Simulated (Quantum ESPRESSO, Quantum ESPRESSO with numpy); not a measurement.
# Band extrema and thermoelectric coefficients of Ba2SO (invented, CuAu-ordered zincblende type), part 6 of 6

How do electrons and holes move in Ba2SO (invented, CuAu-ordered zincblende type)? Find the band edges, their curvature and the transport coefficients against doping.

Quantum ESPRESSO 7.5; DFT PBE, scalar-relativistic, plane waves, GBRV ultrasoft pseudopotentials.

So far, gap on the ground-state mesh (eV): step 2 (a first look on a coarse mesh) 1.67; step 3 (relaxing the structure) 2.15. The relaxed cell has a = 4.584, c = 6.472 Å (conventional setting).

### Step 7. Curvature at the band edges

Central differences along 13 directions give the curvature at each extremum. Two step lengths are used, which the caption names.

bands.in reads:

```
&control
  verbosity = 'high'
   calculation = 'bands'
   prefix = 'x'
   outdir = './tmp'
   pseudo_dir = './pseudo'
/
&system
  nbnd = 26
   ibrav = 0
   nat = 4
   ntyp = 3
   ecutwfc = 45.0
   ecutrho = 270.0
   occupations = 'fixed'
/
&electrons
  diago_full_acc = .true.
  diago_thr_init = 1.0d-9
   conv_thr = 1.0d-12
   mixing_beta = 0.7
   electron_maxstep = 100
/
ATOMIC_SPECIES
 O      15.9990  O.upf
 S      32.0600  S.upf
 Ba    137.3270  Ba.upf
CELL_PARAMETERS angstrom
     4.584309580    0.000000000    0.000000000
     0.000000000    4.584309580    0.000000000
     0.000000000    0.000000000    6.472043862
ATOMIC_POSITIONS crystal
 O      0.000000000   0.000000000   0.000000000
 S      0.500000000   0.500000000   0.500000000
 Ba     0.000000000   0.500000000   0.201868694
 Ba     0.500000000   0.000000000   0.798131306
K_POINTS crystal
 159
   0.000000000  0.000000000  0.000000000 1
   0.005836924  0.000000000  0.000000000 1
   0.000000000  0.005836924  0.000000000 1
   0.000000000  0.000000000  0.008240462 1
   0.004127329  0.004127329  0.000000000 1
   0.004127329 -0.004127329  0.000000000 1
   0.004127329  0.000000000  0.005826887 1
   0.004127329  0.000000000 -0.005826887 1
      [... 151 more points cut here ...]
```

The run is started by

```console
> OMP_NUM_THREADS=1 mpirun -n 4 pw.x -nk 4 -in bands.in > bands.out
```

The log of the run:

```text
[banner, memory and clock lines left out]
Program PWSCF v.7.5

     Atomic positions and unit cell read from directory:
     ./tmp/x.save/

     Message from routine setup:
     using ibrav=0 with symmetry is DISCOURAGED, use correct ibrav instead

     G-vector sticks info

     bravais-lattice index     =            0
     lattice parameter (alat)  =       8.6631  a.u.
     unit-cell volume          =     917.8800 (a.u.)^3
     number of atoms/cell      =            4
     number of atomic types    =            3
     number of electrons       =        32.00
     number of Kohn-Sham states=           26
     kinetic-energy cutoff     =      45.0000  Ry
     charge density cutoff     =     270.0000  Ry
     Exchange-correlation= SLA  PW   PBE  PBE
                           (   1   4   3   4   0   0   0)

     celldm(1)=   8.663090  celldm(2)=   0.000000  celldm(3)=   0.000000
     celldm(4)=   0.000000  celldm(5)=   0.000000  celldm(6)=   0.000000

     crystal axes: (cart. coord. in units of alat)
               a(1) = (   1.000000   0.000000   0.000000 )
               a(2) = (   0.000000   1.000000   0.000000 )
               a(3) = (   0.000000   0.000000   1.411782 )

     reciprocal axes: (cart. coord. in units 2 pi/alat)
               b(1) = (  1.000000  0.000000  0.000000 )
               b(2) = (  0.000000  1.000000  0.000000 )
               b(3) = (  0.000000  0.000000  0.708325 )

     PseudoPot. # 1 for O  read from file:
     ./pseudo/O.upf
     Pseudo is Ultrasoft + core correction, Zval =  6.0
     Using radial grid of  737 points,  5 beta functions with:
                l(1) =   0
                l(2) =   0
                l(3) =   1
                l(4) =   1
                l(5) =   2
     Q(r) pseudized with  8 coefficients,  rinner =    0.900   0.900   0.900
                                                       0.900   0.900

     PseudoPot. # 2 for S  read from file:
     ./pseudo/S.upf
     Pseudo is Ultrasoft + core correction, Zval =  6.0
     Using radial grid of  907 points,  6 beta functions with:
                l(1) =   0
                l(2) =   0
                l(3) =   1
                l(4) =   1
                l(5) =   2
                l(6) =   2
     Q(r) pseudized with  8 coefficients,  rinner =    1.300   1.300   1.300
                                                       1.300   1.300

     PseudoPot. # 3 for Ba read from file:
     ./pseudo/Ba.upf
     Pseudo is Ultrasoft + core correction, Zval = 10.0
     Using radial grid of  907 points,  7 beta functions with:
                l(1) =   0
                l(2) =   0
                l(3) =   1
                l(4) =   1
                l(5) =   2
                l(6) =   2
                l(7) =   3
     Q(r) pseudized with  6 coefficients,  rinner =    1.700   1.700   1.700
                                                       1.700   1.700   1.700
                                                       1.700

     atomic species   valence    mass     pseudopotential
     O                 6.00    15.99900     O ( 1.00)
     S                 6.00    32.06000     S ( 1.00)
     Ba               10.00   137.32700     Ba( 1.00)

      8 Sym. Ops. (no inversion) found

   Cartesian axes

     site n.     atom                  positions (alat units)
         1        O      tau(   1) = (   0.0000000   0.0000000   0.0000000  )
         2        S      tau(   2) = (   0.5000000   0.5000000   0.7058908  )
         3        Ba     tau(   3) = (   0.0000000   0.5000000   0.2849945  )
         4        Ba     tau(   4) = (   0.5000000   0.0000000   1.1267871  )

   Crystallographic axes

     site n.     atom                  positions (cryst. coord.)
         1        O      tau(   1) = (  0.0000000  0.0000000  0.0000000  )
         2        S      tau(   2) = (  0.5000000  0.5000000  0.5000000  )
         3        Ba     tau(   3) = (  0.0000000  0.5000000  0.2018687  )
         4        Ba     tau(   4) = (  0.5000000  0.0000000  0.7981313  )

     number of k points=   159
                       cart. coord. in units 2pi/alat
        k(    1) = (   0.0000000   0.0000000   0.0000000), wk =   0.0125786
        k(    2) = (   0.0058369   0.0000000   0.0000000), wk =   0.0125786
        k(    3) = (   0.0000000   0.0058369   0.0000000), wk =   0.0125786
        k(    4) = (   0.0000000   0.0000000   0.0058369), wk =   0.0125786
        k(    5) = (   0.0041273   0.0041273   0.0000000), wk =   0.0125786
        k(    6) = (   0.0041273  -0.0041273   0.0000000), wk =   0.0125786
        [...]

                       cryst. coord.
        k(    1) = (   0.0000000   0.0000000   0.0000000), wk =   0.0125786
        k(    2) = (   0.0058369   0.0000000   0.0000000), wk =   0.0125786
        k(    3) = (   0.0000000   0.0058369   0.0000000), wk =   0.0125786
        k(    4) = (   0.0000000   0.0000000   0.0082405), wk =   0.0125786
        k(    5) = (   0.0041273   0.0041273   0.0000000), wk =   0.0125786
        k(    6) = (   0.0041273  -0.0041273   0.0000000), wk =   0.0125786
        [...]

     Dense  grid:    68759 G-vectors     FFT dimensions: (  45,  45,  64)

     Smooth grid:    37465 G-vectors     FFT dimensions: (  40,  40,  54)

     Dynamical RAM for                 wfc:       1.86 MB

     Dynamical RAM for     wfc (w. buffer):       1.86 MB

     Dynamical RAM for           str. fact:       3.15 MB

     Dynamical RAM for           local pot:       0.00 MB

     Dynamical RAM for          nlocal pot:       5.78 MB

     Dynamical RAM for                qrad:       7.39 MB

     Dynamical RAM for          rho,v,vnew:       6.11 MB

     Dynamical RAM for           G-vectors:       4.22 MB

     Dynamical RAM for          h,s,v(r/c):       0.12 MB

     Dynamical RAM for          <psi|beta>:       0.03 MB

     Dynamical RAM for                 psi:       3.71 MB

     Dynamical RAM for                hpsi:       3.71 MB

     Dynamical RAM for                spsi:       3.71 MB

     Dynamical RAM for      wfcinit/wfcrot:       3.73 MB

     Dynamical RAM for           addusdens:      93.64 MB

     Check: negative core charge=   -0.000001

     The potential is recalculated from file :
     ./tmp/x.save/charge-density

     negative rho (up, down):  1.697E-01 0.000E+00
     Starting wfcs are   34 randomized atomic wfcs

     Band Structure Calculation
     Davidson diagonalization with overlap

     Computing kpt #:     1  of    40 on this pool

     Computing kpt #:     2  of    40 on this pool

     Computing kpt #:     3  of    40 on this pool

     Computing kpt #:     4  of    40 on this pool

     Computing kpt #:     5  of    40 on this pool
     c_bands:  1 eigenvalues not converged

     Computing kpt #:     6  of    40 on this pool

     Computing kpt #:     7  of    40 on this pool

     Computing kpt #:     8  of    40 on this pool

     Computing kpt #:     9  of    40 on this pool

     Computing kpt #:    10  of    40 on this pool

     Computing kpt #:    11  of    40 on this pool

     Computing kpt #:    12  of    40 on this pool

     Computing kpt #:    13  of    40 on this pool

     Computing kpt #:    14  of    40 on this pool

     Computing kpt #:    15  of    40 on this pool

     Computing kpt #:    16  of    40 on this pool

[...]
Computing kpt #:    33  of    40 on this pool

     Computing kpt #:    34  of    40 on this pool

     Computing kpt #:    35  of    40 on this pool

     Computing kpt #:    36  of    40 on this pool
     c_bands:  1 eigenvalues not converged

     Computing kpt #:    37  of    40 on this pool

     Computing kpt #:    38  of    40 on this pool

     Computing kpt #:    39  of    40 on this pool

     Computing kpt #:    40  of    40 on this pool

     ethr =  1.00E-09,  avg # of iterations = 61.4

     End of band structure calculation

          k = 0.0000 0.0000 0.0000 (  4679 PWs)   bands (ev):

   -21.2474 -21.1472 -10.3601  -6.9374  -6.6232  -6.6232  -6.3317  -6.2447
    -6.2447  -4.7370   3.3436   3.6635   3.7282   3.7282   4.5945   4.5945
     6.7990   8.0315   8.9186  10.1557  10.7227  10.7227  10.8981  11.6392
    11.9095  12.3918

          k = 0.0058 0.0000 0.0000 (  4665 PWs)   bands (ev):

   -21.2474 -21.1472 -10.3602  -6.9375  -6.6233  -6.6231  -6.3317  -6.2447
    -6.2445  -4.7369   3.3437   3.6636   3.7282   3.7282   4.5943   4.5944
     6.7995   8.0317   8.9185  10.1542  10.7230  10.7238  10.8980  11.6395
    11.9097  12.3913

          k = 0.0000 0.0058 0.0000 (  4665 PWs)   bands (ev):

   -21.2474 -21.1472 -10.3602  -6.9375  -6.6233  -6.6231  -6.3317  -6.2447
    -6.2445  -4.7369   3.3437   3.6636   3.7282   3.7282   4.5943   4.5944
     6.7995   8.0317   8.9185  10.1542  10.7230  10.7238  10.8980  11.6395
    11.9097  12.3912

          k = 0.0000 0.0000 0.0058 (  4679 PWs)   bands (ev):

   -21.2474 -21.1472 -10.3601  -6.9375  -6.6231  -6.6231  -6.3317  -6.2447
    -6.2447  -4.7369   3.3436   3.6633   3.7283   3.7283   4.5943   4.5943
     6.7996   8.0315   8.9191  10.1558  10.7229  10.7229  10.8961  11.6404
    11.9090  12.3919

     [... levels at further points cut ...]
          k = 0.0126-0.0126-0.0126 (  4675 PWs)   bands (ev):

   -21.2473 -21.1473 -10.3607  -6.9387  -6.6240  -6.6233  -6.3316  -6.2448
    -6.2432  -4.7359   3.3439   3.6633   3.7272   3.7311   4.5919   4.5930
     6.8067   8.0333   8.9199  10.1428  10.7232  10.7377  10.8882  11.6468
    11.9085  12.3840

     XML data file, pseudopotentials, collected wavefunctions
```

The job ended after 70 s (4 MPI ranks of Arm Neoverse V2, shared host; peak memory 0.16 GiB; 4.6 min of CPU time).

This step gave:

```
gap                             : 2.146 eV
least direct gap at the extrema : 2.204 eV
```

Principal masses from central differences at 0.008 and 0.03 1/Å; none where several bands meet, where no mass tensor could be fitted or where the gap at the point is too small for a parabola; 0.04 and 0.08 1/Å away from Γ, extrapolated to zero step, since the plane-wave count jumps with k. Band extrema:

```tsv
band	point	k1	k2	k3	valleys in the zone	degeneracy	E - E_VBM (eV)	direct gap there (eV)	m1 (m_e)	m2 (m_e)	m3 (m_e)	DOS mass of one valley (m_e)	conductivity mass (m_e)	non-parabolicity (1/eV)
conduction	Γ	0	0	0	1	1	2.146	2.204	0.378	0.483	0.483	0.445	0.442	-
valence	A	-0.5	-0.5	0.5	1	1	0	3.339	-	-	-	-	-	-
valence	Γ	0	0	0	1	2	-0.0581	2.204	-	-	-	-	-	-
```

Cartesian directions of the cell. Directional masses, by row:

```tsv
band	point	branch from the edge	offset from the edge (eV)	m along 100 (m_e)	m along 010 (m_e)	m along 001 (m_e)	m along 110 (m_e)	m along 101 (m_e)	m along 011 (m_e)	m along 111 (m_e)
conduction	Γ	1	0	0.483	0.483	0.378	0.483	0.424	0.424	0.442
valence	A	1	0	1.5	1.5	-	1.5	2.98	2.98	2.25
valence	Γ	1	0	2.62	2.62	1.48	3.29	1.89	1.89	2.35
valence	Γ	2	0	1.43	1.43	1.48	1.29	1.46	1.46	1.34
```

The band alignment (eV, zero at the valence-band maximum):

```tsv
	energy (eV)
conduction Γ	2.15
valence A	0.00
valence Γ	-0.06
valence Γ	-0.06
```

The refined gap is 2.146 eV, within a few meV of the value on the ground-state mesh. Spin–orbit coupling is left out, and with these heavy atoms it can move the edges and change the masses.

### Step 8. Boltzmann transport at constant relaxation time

Boltzmann transport with one relaxation time: doping only moves the chemical potential, and τ drops out of the Seebeck and Hall coefficients.

This step: DFT PBE, scalar-relativistic, plane waves, GBRV ultrasoft pseudopotentials (Quantum ESPRESSO with numpy post-processing).

Numbers from this step:

| Quantity | Value |
| --- | --- |
| hole density-of-states mass at 300 K | 6.24 m_e, all valleys |
| electron density-of-states mass at 300 K | 0.459 m_e, all valleys; rough where light |
| gap used | 2.146 eV |

Rigid bands, constant relaxation time; rows that the mesh does not resolve are left out; y agrees with x. Transport, by row, the first 40 of 48 rows:

```tsv
T (K)	doping (cm^-3, + holes)	mu - E_VBM (eV)	S x (uV/K)	S z (uV/K)	sigma/tau x (1/(Ω m s))	sigma/tau z (1/(Ω m s))	kappa_e/tau x (W/(m K s))	kappa_e/tau z (W/(m K s))	S² sigma/tau x (W/(m K² s))	S² sigma/tau z (W/(m K² s))	R_H, B along z (cm³/C)	Lorenz number (1e-8 V²/K²)	conductivity mass (m_e)	minority/majority carriers	mean S with tau ~ 1/DOS (uV/K)
300	-1.00e21	2.727	-13.6	-20.6	2.51e19	4.91e19	1.82e14	3.57e14	4.67e9	2.09e10	-0.00626	2.42	0.851	6.10e-47	3.5
300	-3.00e20	2.456	-30.7	-36.3	1.18e19	1.80e19	8.38e13	1.30e14	1.11e10	2.38e10	-0.0207	2.38	0.609	7.10e-42	-10.7
300	-1.00e20	2.305	-62.6	-66.4	4.77e18	6.64e18	3.21e13	4.55e13	1.87e10	2.93e10	-0.0625	2.26	0.522	7.50e-39	-35.4
300	-3.00e19	2.213	-124	-126.8	1.56e18	2.09e18	9.57e12	1.31e13	2.40e10	3.37e10	-0.209	2.07	0.487	8.70e-37	-86.8
300	-1.00e19	2.164	-201.7	-204	5.36e17	7.12e17	3.06e12	4.17e12	2.18e10	2.96e10	-0.625	1.92	0.474	1.70e-35	-159.2
300	-3.00e18	2.125	-298.7	-300.8	1.62e17	2.15e17	8.97e11	1.22e12	1.45e10	1.95e10	-2.08	1.86	0.47	2.60e-34	-252.7
300	-1.00e18	2.095	-391.4	-393.3	5.43e16	7.19e16	2.97e11	4.03e11	8.32e9	1.11e10	-6.25	1.84	0.468	2.60e-33	-344
300	-1.00e17	2.034	-588.9	-590.8	5.44e15	7.20e15	2.95e10	4.01e10	1.89e9	2.51e9	-62.5	1.83	0.468	2.70e-31	-540.9
300	1.00e17	0.2139	894	1042	1.25e15	1.23e14	6.16e9	1.12e9	1.00e9	1.34e8	65.7	1.71	3.22	2.70e-31	873.1
300	1.00e18	0.1543	695.6	844	1.25e16	1.24e15	6.16e10	1.12e10	6.05e9	8.80e8	6.57	1.71	3.22	2.70e-33	674.7
300	3.00e18	0.1258	600.9	749.3	3.76e16	3.71e15	1.85e11	3.37e10	1.36e10	2.08e9	2.19	1.71	3.22	3.00e-34	580
300	1.00e19	0.0945	497.2	645.4	1.25e17	1.24e16	6.18e11	1.13e11	3.09e10	5.18e9	0.657	1.71	3.22	2.60e-35	476.2
300	3.00e19	0.0654	402.7	550.3	3.76e17	3.79e16	1.86e12	3.42e11	6.09e10	1.15e10	0.219	1.72	3.21	2.90e-36	381.4
300	1.00e20	0.032	299.5	445.1	1.25e18	1.34e17	6.35e12	1.19e12	1.12e11	2.65e10	0.0655	1.75	3.2	2.40e-37	277.4
300	3.00e20	-0.0031	207.1	346.2	3.77e18	4.72e17	2.01e13	3.98e12	1.62e11	5.65e10	0.0217	1.84	3.17	2.00e-38	182.5
300	1.00e21	-0.0582	116.6	225.5	1.24e19	2.66e18	7.38e13	1.95e13	1.69e11	1.35e11	0.00642	2.03	3.07	7.20e-40	85
600	-1.00e21	2.717	-27.6	-41.3	2.46e19	4.83e19	3.44e14	6.90e14	1.88e10	8.25e10	-0.0064	2.36	0.868	1.40e-23	5.7
600	-3.00e20	2.446	-61.1	-72.2	1.14e19	1.77e19	1.49e14	2.45e14	4.24e10	9.23e10	-0.021	2.23	0.627	9.00e-21	-24.8
600	-1.00e20	2.289	-115.5	-123.7	4.52e18	6.45e18	5.42e13	8.24e13	6.03e10	9.87e10	-0.063	2.05	0.545	5.60e-19	-72.9
600	-3.00e19	2.181	-198.7	-205.4	1.46e18	2.02e18	1.62e13	2.40e13	5.76e10	8.50e10	-0.21	1.91	0.514	1.50e-17	-151.1
600	-1.00e19	2.11	-286.4	-292.6	4.98e17	6.81e17	5.35e12	7.85e12	4.08e10	5.83e10	-0.63	1.84	0.504	1.80e-16	-236.6
600	-3.00e18	2.043	-387.6	-393.6	1.50e17	2.05e17	1.60e12	2.34e12	2.26e10	3.18e10	-2.1	1.82	0.501	2.20e-15	-336.9
600	-1.00e18	1.985	-481.6	-487.5	5.03e16	6.85e16	5.31e11	7.77e11	1.17e10	1.63e10	-6.3	1.81	0.5	2.00e-14	-430.5
600	-1.00e17	1.865	-679.7	-685.5	5.03e15	6.86e15	5.31e10	7.76e10	2.32e9	3.22e9	-63	1.81	0.5	2.00e-12	-628.5
600	1.00e17	0.4731	973.1	1094	1.14e15	3.46e14	1.07e10	3.95e9	1.08e9	4.14e8	65.9	1.61	3.23	2.00e-12	934.1
600	1.00e18	0.3541	774.7	895.7	1.14e16	3.46e15	1.07e11	3.95e10	6.82e9	2.78e9	6.59	1.61	3.23	2.00e-14	735.6
600	3.00e18	0.2972	680	801	3.41e16	1.04e16	3.21e11	1.18e11	1.58e10	6.67e9	2.2	1.61	3.23	2.30e-15	641
600	1.00e19	0.2348	576.3	697.1	1.14e17	3.47e16	1.07e12	3.96e11	3.78e10	1.69e10	0.659	1.61	3.23	2.00e-16	537.2
600	3.00e19	0.1775	481.8	602.1	3.41e17	1.05e17	3.22e12	1.19e12	7.91e10	3.80e10	0.22	1.62	3.23	2.20e-17	442.6
600	1.00e20	0.1137	378.6	497.3	1.13e18	3.56e17	1.07e13	4.03e12	1.62e11	8.80e10	0.0659	1.62	3.23	2.00e-18	339.1
600	3.00e20	0.0524	285.5	399.7	3.36e18	1.13e18	3.24e13	1.26e13	2.74e11	1.80e11	0.0219	1.64	3.23	2.00e-19	245.1
600	1.00e21	-0.0249	188	287.6	1.08e19	4.41e18	1.09e14	4.74e13	3.81e11	3.65e11	0.00658	1.7	3.26	1.30e-20	145.3
900	-1.00e21	2.699	-42.8	-61.3	2.36e19	4.66e19	4.68e14	9.55e14	4.33e10	1.75e11	-0.00665	2.24	0.901	1.40e-15	5.1
900	-3.00e20	2.427	-89.5	-105.6	1.07e19	1.72e19	1.93e14	3.40e14	8.59e10	1.92e11	-0.0215	2.09	0.657	1.50e-13	-42.1
900	-1.00e20	2.26	-156.6	-169.6	4.20e18	6.21e18	6.94e13	1.15e14	1.03e11	1.79e11	-0.0642	1.93	0.579	3.90e-12	-105.9
900	-3.00e19	2.131	-247.9	-259.4	1.34e18	1.93e18	2.10e13	3.41e13	8.26e10	1.30e11	-0.213	1.84	0.55	6.80e-11	-194.9
900	-1.00e19	2.035	-338.6	-349.7	4.57e17	6.49e17	7.01e12	1.13e13	5.24e10	7.94e10	-0.64	1.8	0.541	7.10e-10	-284.7
900	-3.00e18	1.938	-441	-451.8	1.38e17	1.95e17	2.10e12	3.38e12	2.68e10	3.99e10	-2.13	1.79	0.538	8.30e-9	-386.7
900	-1.00e18	1.852	-535.2	-546.1	4.61e16	6.52e16	7.01e11	1.13e12	1.32e10	1.94e10	-6.39	1.79	0.537	7.50e-8	-480.8
900	-1.00e17	1.673	-733.5	-744.3	4.61e15	6.52e15	7.01e10	1.13e11	2.48e9	3.61e9	-63.9	1.78	0.537	7.60e-6	-679
```

Mean of the diagonal. Seebeck coefficient against p-type doping:

```tsv
p-type doping (cm^-3)	300 K (μV/K)	600 K (μV/K)	900 K (μV/K)
1.0e17	944	1013	1050
1.0e18	745	815	852
3.0e18	650	720	757
1.0e19	547	617	653
3.0e19	452	522	559
1.0e20	348	418	455
3.0e20	254	324	360
1.0e21	153	221	258
```

The density of states has structure finer than the step of the table below, so its rows give means over 0.2 eV, whole bins alone (the curve runs from -1.5 to 3.64 eV). Peaks (eV: height): -0.92: 14.0, -0.74: 18.2, -0.62: 16.5, -0.50: 15.2, 3.22: 8.47, 3.34: 7.36.

Table of density of states by energy, zero at the valence-band maximum; means over each step:

energy (eV), density of states (states/eV/cell) and a bar:
```
     -1.4        0.8 ##
     -1.2        5.3 #############
     -1.0        9.6 #######################
     -0.8       12.8 ##############################
     -0.6       11.6 ###########################
     -0.4       12.0 ############################
     -0.2        6.8 ################
      0.0        1.1 ###
      0.2        0.0 
      0.4        0.0 
      0.6        0.0 
      0.8        0.0 
      1.0        0.0 
      1.2        0.0 
      1.4        0.0 
      1.6        0.0 
      1.8        0.0 
      2.0        0.0 
      2.2        0.1 
      2.4        0.2 
      2.6        0.4 #
      2.8        0.6 #
      3.0        1.3 ###
      3.2        4.8 ###########
      3.4        2.7 ######
```

Settings: bands on 12×12×10 points, 1093 star functions (5 a point), sums on 72×72×50; no shift of the gap.

The thermal density-of-states mass of electrons, 0.46 mₑ, agrees with 0.45 mₑ from the curvature and the valley count.

### Step 9. What came out

```
gap                                                      : 2.146 eV, indirect
valence-band maximum                                     : A
conduction-band minimum                                  : Γ
electron masses (mₑ)                                     : 0.378, 0.483, 0.483
hole masses along [100], from the top branch down (mₑ)   : 1.5
hole masses along [001], from the top branch down (mₑ)   : 
Seebeck coefficient at 300 K, n-type 1e19 cm⁻³ (x, y, z) : -202, -202, -204 µV/K
Seebeck coefficient at 300 K, p-type 1e19 cm⁻³ (x, y, z) : 497, 497, 645 µV/K
```

What this shows: Ba2SO (invented, CuAu-ordered zincblende type) has an indirect gap of 2.15 eV at this level, from A to Γ, with conductivity masses of 0.44 mₑ (from the curvature) for electrons and 3.2 mₑ (thermal average) for holes. At 1e20 cm⁻³ and 300 K the power factor over τ is larger for holes, by a factor of 3.8; equal relaxation times are assumed, which favours heavy bands. Between 1e17 and 1e18 cm⁻³ the Seebeck coefficient of holes falls by 198 µV/K, the (k/e) ln 10 = 198 µV/K a decade of a non-degenerate gas. Semilocal functionals usually give gaps that are too small, and light masses that are too light along with them. Spin–orbit coupling is left out, which can shift and split bands of the heavier elements. The structure was built on a prototype and is not known to exist; its stability against other structures was not tested.

[Launcher and loader lines and one remark on files are left out of these logs.]

[Logs are printed without paths, hosts, clocks, repeated set-up lines and the standing remarks that a program may print on its own settings, such as how far it seeks lower states.]

[Hosts, paths, dates, database ids (printed as entryN), source tags and the programs' standing remarks are cut or masked in the printed files.]
